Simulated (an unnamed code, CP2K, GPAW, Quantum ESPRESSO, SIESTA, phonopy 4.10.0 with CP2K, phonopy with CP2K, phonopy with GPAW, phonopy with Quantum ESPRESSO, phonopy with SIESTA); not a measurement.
# TaBi (Pm-3m): zone-centre modes from displaced atoms, part 3 of 3

Wanted: relaxed cell and Γ modes of TaBi (Pm-3m), from more than one program.

Quantum ESPRESSO 7.5; DFT LDA, scalar-relativistic, plane waves, JTH PAW pseudopotentials (first level; the others are named where they enter).

So far, highest optical zone-centre mode (no LO-TO term) (cm⁻¹): step 5 (force constants by phonopy, Quantum ESPRESSO LDA (own cell)) 137; step 8 (force constants by phonopy, GPAW LDA (own cell)) 136; step 12 (from forces to phonons, SIESTA LDA TZP (own cell)) 138.

The structure was built from a prototype and need not be the compound's stable phase.

**14. Displaced cells, CP2K LDA DZVP-MOLOPT-SR-GTH**

Gaussian orbitals (DZVP-MOLOPT-SR-GTH) carry the states and a plane-wave grid the density; both limit the forces.

This step: DFT LDA, Gaussian and plane waves, DZVP-MOLOPT-SR-GTH basis, GTH pseudopotentials (CP2K 2026.2).

Contents of forces.py:

```python
import os
import numpy as np
from ase.io import read, write
from ase.units import Rydberg
from ase.calculators.cp2k import CP2K
from glob import glob

INP = '''&FORCE_EVAL
 &DFT
  &XC
   &XC_FUNCTIONAL PADE
   &END
  &END
  &MGRID
   REL_CUTOFF 60
  &END
  &QS
   EPS_DEFAULT 1E-12
  &END
  &KPOINTS
   SCHEME MONKHORST-PACK 12 12 12
   GAMMA_CENTERED T
  &END
  &SCF
   EPS_SCF 2E-8
   SCF_GUESS ATOMIC
   ADDED_MOS 8
   &DIAGONALIZATION
   &END
   &MIXING
    METHOD BROYDEN_MIXING
    ALPHA 0.2
    NBUFFER 10
   &END
   &SMEAR
    METHOD FERMI_DIRAC
    ELECTRONIC_TEMPERATURE 1160
   &END
  &END
 &END
&END'''

def calculator(label):
    return CP2K(command='mpirun -n 4 cp2k.psmp -s', label=label, xc=None, basis_set='DZVP-MOLOPT-SR-GTH', basis_set_file='BASIS_MOLOPT',
                potential_file='GTH_POTENTIALS', pseudo_potential='GTH-PADE', cutoff=800 * Rydberg, max_scf=200,
                stress_tensor=False, print_level='MEDIUM', inp=INP)

forces = []
for name in sorted(glob('POSCAR-*')):
    atoms = read(name, format='vasp')
    atoms.calc = calculator(name.replace('POSCAR', 'disp'))
    forces.append(atoms.get_forces())
    print(name, 'energy', round(atoms.get_potential_energy(), 6), 'eV  largest force', round(float(abs(forces[-1]).max()), 5), 'eV/A', flush=True)
    atoms.calc.close()
np.save('forces.npy', np.array(forces))
```

Contents of POSCAR:

```
Bi Ta
 1.0000000000000000
     3.4385707999999995    0.0000000000000000    0.0000000000000000
     0.0000000000000000    3.4385707999999995    0.0000000000000000
     0.0000000000000000    0.0000000000000000    3.4385707999999995
 Bi  Ta 
   1   1
Direct
  0.0000000000000000  0.0000000000000000  0.0000000000000000
  0.5000000000000000  0.5000000000000000  0.5000000000000000
```

Contents of displace.py:

```python
import phonopy
from phonopy.interface.calculator import read_crystal_structure, write_supercells_with_displacements

cell, info = read_crystal_structure('POSCAR', interface_mode='vasp')
ph = phonopy.Phonopy(cell, supercell_matrix=[1, 1, 1], primitive_matrix='P')
ph.generate_displacements(distance=0.02)
write_supercells_with_displacements('vasp', ph.supercell, ph.supercells_with_displacements)
ph.save('phonopy_disp.yaml')
print(len(ph.supercells_with_displacements), 'displaced supercells of', len(ph.supercell), 'atoms')
```

The run is started by

```bash
python displace.py
python forces.py
```

Output:

```text
POSCAR-001 energy -1739.689117 eV  largest force 0.12896 eV/A
POSCAR-002 energy -1739.689117 eV  largest force 0.12896 eV/A
```

Numbers from this step:

- net force left over, by displaced cell: 0, 0 eV/Å

The largest force component is 0.13 eV/Å.

**15. Force constants by phonopy, CP2K LDA DZVP-MOLOPT-SR-GTH**

Contents of phonons.py:

```python
import numpy as np
import phonopy

ph = phonopy.load('phonopy_disp.yaml', produce_fc=False, is_nac=False)
f = np.load('forces.npy')
ph.forces = f - f.mean(axis=1, keepdims=True)
ph.produce_force_constants()
ph.symmetrize_force_constants()
ph.run_qpoints([[0, 0, 0]])
print('THz', np.round(ph.qpoints.frequencies[0], 3))
ph.set_irreps([0, 0, 0], degeneracy_tolerance=0.05)
ph.show_irreps()
```

The run is started by

```bash
python phonons.py
```

Output:

```text
THz [-0.    -0.    -0.     4.031  4.031  4.031]

-------------------------------
  Irreducible representations
-------------------------------
q-point: [0. 0. 0.]
Point group: m-3m
Point group at q-point: m-3m

Original rotation matrices:

     1         2         3         4         5         6
 --------  --------  --------  --------  --------  --------
  1  0  0  -1  0  0   0 -1  0   0  1  0  -1  0  0   1  0  0
  0  1  0   0 -1  0   1  0  0  -1  0  0   0 -1  0   0  1  0
  0  0  1   0  0 -1   0  0  1   0  0 -1   0  0  1   0  0 -1

     7         8         9        10        11        12
 --------  --------  --------  --------  --------  --------
[...]
13        14        15        16        17        18
 --------  --------  --------  --------  --------  --------
[...]
37        38        39        40        41        42
[...]
43        44        45        46        47        48
[...]
Transformation matrix:

 1.000  0.000  0.000
 0.000  1.000  0.000
 0.000  0.000  1.000

[...]
C4        S4       C4^2       sgh       C2        sgd
[...]
C4^2       sgh       C2        sgd       C3        S6
[...]
C2        sgd       C3        S6        C4        S4
[...]
C3        S6        C2        sgd       C3        S6
[...]
C4        S4        C3        S6        C4        S4
[...]
C3        S6        C2        sgd       C3        S6
 --------  --------  --------  --------  --------  --------
[...]
C2        sgd       C3        S6        C4        S4
 --------  --------  --------  --------  --------  --------
[...]
0  0 -1   0  0  1   0  0 -1   0  0  1   0  0 -1   0  0  1
  0 -1  0   0  1  0  -1  0  0   1  0  0   0  1  0   0 -1  0

Character table:

  1 (  -0.000): T1u
    ( 3,   0.0) ( 3, 180.0) ( 1,   0.0) ( 1, 180.0) ( 1, 180.0) ( 1,   0.0)
    ( 1,   0.0) ( 1, 180.0) ( 1, 180.0) ( 1,   0.0) ( 1, 180.0) ( 1,   0.0)
    ( 1, 180.0) ( 1,   0.0) ( 1, 180.0) ( 1,   0.0) ( 0,   0.0) ( 0,   0.0)
[...]
4 (   4.031): T1u
[...]
( 0,   0.0) ( 0,   0.0) ( 1, 180.0) ( 1,   0.0) ( 0,   0.0) ( 0,   0.0)
    ( 1, 180.0) ( 1,   0.0) ( 0,   0.0) ( 0,   0.0) ( 1,   0.0) ( 1, 180.0)
```

Worked out from the results:

| Quantity | Value |
| --- | --- |
| highest optical zone-centre mode (no LO-TO term) | 134.5 cm⁻¹ |
| lowest optical zone-centre mode | 134.5 cm⁻¹ |

No LO-TO term; unit eigenvectors of the mass-weighted matrix. The modes at Γ (shares of kinetic energy by element, %):

```csv
mode,frequency (cm⁻¹),symmetry,Bi %,Ta %
1,0.0,T1u,54,46
2,0.0,T1u,54,46
3,0.0,T1u,54,46
4,134.5,T1u,46,54
5,134.5,T1u,46,54
6,134.5,T1u,46,54
```

The highest optical mode goes from 137.3 cm⁻¹ in the first level to 134.5 cm⁻¹ in the same cell.

**16. Side by side: Quantum ESPRESSO LDA JTH PAW 40 (own cell) and CP2K LDA DZVP-MOLOPT-SR-GTH 800**

Modes are paired by rank here, not by symmetry.

Worked out from the results:

- root-mean-square difference: 2.81 cm⁻¹
- largest difference: 2.81 cm⁻¹

Mode numbers are those of the first run; the acoustic modes at Γ are left out. Frequencies side by side, by row:

```csv
q (reciprocal lattice),mode,Quantum ESPRESSO LDA JTH PAW 40 (own cell) (cm⁻¹),CP2K LDA DZVP-MOLOPT-SR-GTH 800 (cm⁻¹)
0 0 0,4,137.3,134.5
0 0 0,5,137.3,134.5
0 0 0,6,137.3,134.5
```

The largest difference on the solved modes is 2.8 cm⁻¹, 2.0 % of the first level's highest frequency.

**17. All levels side by side**

Results are set side by side.

Optical modes at the zone centre, no LO-TO term. Levels:

```csv
level,volume (Å³/atom),highest (cm⁻¹),median (cm⁻¹),lowest optical (cm⁻¹),imaginary modes
Quantum ESPRESSO LDA JTH PAW 40 (own cell),20.33,137.3,137.3,137.3,0
GPAW LDA 600 (own cell),20.33,135.8,135.8,135.8,0
SIESTA LDA TZP (own cell),20.62,137.9,137.9,137.9,0
CP2K LDA DZVP-MOLOPT-SR-GTH 800,20.33,134.5,134.5,134.5,0
```

The highest mode spans 134.5 to 137.9 cm⁻¹ over the rows.

**18. Summary of results**

- space group after relaxation: Pm-3m
- highest and lowest optical mode, Quantum ESPRESSO LDA JTH PAW 40 (own cell): 137 and 137 cm⁻¹
- highest and lowest optical mode, GPAW LDA 600 (own cell): 136 and 136 cm⁻¹
- highest and lowest optical mode, SIESTA LDA TZP (own cell): 138 and 138 cm⁻¹
- highest and lowest optical mode, CP2K LDA DZVP-MOLOPT-SR-GTH 800: 134 and 134 cm⁻¹
- highest optical zone-centre mode (no LO-TO term) (first level): 137.3 cm⁻¹

In words: With Quantum ESPRESSO LDA the optical modes of TaBi at the zone centre lie at 137 cm⁻¹, so it is stable at Γ. In the first level's cell, CP2K LDA DZVP-MOLOPT-SR-GTH 800 misses Quantum ESPRESSO LDA JTH PAW 40 by 2.0 % of its highest frequency (root mean square). Each in its own relaxed cell, SIESTA LDA TZP misses Quantum ESPRESSO LDA JTH PAW 40 by 0.44 %, and GPAW LDA 600, the farthest, misses it by 1.0 % of its highest frequency (root mean square). Of the further levels GPAW LDA 600 (own cell) and CP2K LDA DZVP-MOLOPT-SR-GTH 800 stand closest, 1.0 % apart by the same measure. Where modes are paired by rank, a crossing of modes can hide larger changes than these shares show. No row of the table has an imaginary mode at the zone centre; other wavevectors were not solved. These are harmonic frequencies at zero temperature: anharmonic shifts and linewidths and thermal expansion are left out. Spin-orbit coupling is left out, which can matter for the heavy elements here. In a metal the frequencies hang on the k mesh and the smearing, most of all near Kohn anomalies. The unnamed code's run uses PAW files made for PBE under another functional. The structure is a hypothetical one, built on a prototype. The electrons are smeared by 0.0999611 and 0.1 eV in the forces, which acts like an electron temperature; in a metal or semimetal, modes can move by several per cent with it and with the k mesh.

[Host names and launcher messages were left out of these logs when they were recorded.]

[Logs are printed without paths, hosts, clocks, repeated set-up lines and the standing remarks that a program may print on its own settings, such as how far it seeks lower states.]

[Hosts, paths, dates, database ids (printed as entryN), source tags and the programs' standing remarks are cut or masked in the printed files.]
